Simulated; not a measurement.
**What do other settings change for random wurtzite alloy of AlN and GaN (72 atoms)?**

The cell holds 72 atoms: 27 Al, 36 N and 9 Ga. Its edges and angles: a = 9.394 Å, b = 9.394 Å, c = 10.066 Å, α = 90.0°, β = 90.0°, γ = 120.0°. It derives from AlN (wurtzite) and GaN, repeated 3×3×2. Wurtzite AlN, 3 x 3 x 2 conventional cells, 9 of 36 Al sites given to Ga at random (x = 0.250), lattice by Vegard's rule (a = 3.131 Å, c = 5.033 Å); not relaxed, displaced by a Gaussian of 0.02 Å.

Geometry: as built.

Reference run: Kohn-Sham DFT, PBE, PAW (set soft_2), plane waves, cutoff 420 eV, Γ point, gaussian smearing of 0.025 eV.

```
r.m.s. force component                           : 0.5413 eV/Å
pressure                                         : 4.944 GPa
gap (highest filled to lowest empty level) : 3.487 eV
SCF cycles                                       : 8
time                                             : 7.5 s on 4 threads of Arm Neoverse V2, shared host
```

Q: Estimate how much each variant changes the results, and its time and memory.
- support functions medium
- dispersion D4
- k-mesh 2×2×2
- support functions low
- repeat of the reference

Differences are against the plane-wave reference (Kohn-Sham DFT, PBE, PAW (set soft_2), plane waves), whose r.m.s. force component is 0.541 eV/Å. Energies are set beside the reference only for runs with its functional, potentials and electron count. Times are for 4 threads of Arm Neoverse V2, shared host. The reference's time includes grids, which some other runs skip.

| run | Δ force, r.m.s. (meV/Å) | share of r.m.s. force (%) | Δ energy (meV/atom) | Δ pressure (GPa) | Δ gap (eV) | cycles | time | host memory (GiB) |
| --- | --- | --- | --- | --- | --- | --- | --- | --- |
| reference | - | - | - | - | - | 8 | 7.5 s | 0.94 |
| support functions medium | 0.408 | 0.0753 | -3.42 | -0.0188 | 0.0017 | 14 | 1.9 min | 2.0 |
| dispersion D4 | 5.86 | 1.08 | - | -4.95 | 0 | 8 | 7.8 s | 0.94 |
| k-mesh 2×2×2 | 35.3 | 6.52 | -52.8 | -0.125 | 0.0212 | 7 | 53 s | 4.3 |
| support functions low | 0.439 | 0.081 | -3.42 | -0.0183 | 0.0018 | 11 | 93 s | 2.0 |
| repeat of the reference | 0 | 0 | 0 | 0 | 0 | 8 | 6.7 s | 0.94 |

The change to dispersion D4 moves the forces by 5.9 meV/Å r.m.s. (1.1 %). Among numerical settings the force difference runs from 0.41 meV/Å (support functions medium) to 35 meV/Å (k-mesh 2×2×2). The tighter setting k-mesh 2×2×2 moves forces by 6.5 %, so the reference isn't converged in that respect. At 72 atoms the fastest of the runs at a preset level, support functions low, takes roughly 12 times the time of plane waves (whose run also made extra analyses, so the like-for-like ratio is larger), in 11 SCF cycles against 8. Differences between support functions and plane waves include what basis error the plane-wave run still has. 

[Logs are printed without paths, hosts, clocks, repeated set-up lines and the standing remarks that a program may print on its own settings, such as how far it seeks lower states.]

[Hosts, paths, dates, database ids (printed as entryN), source tags and the programs' standing remarks are cut or masked in the printed files.]
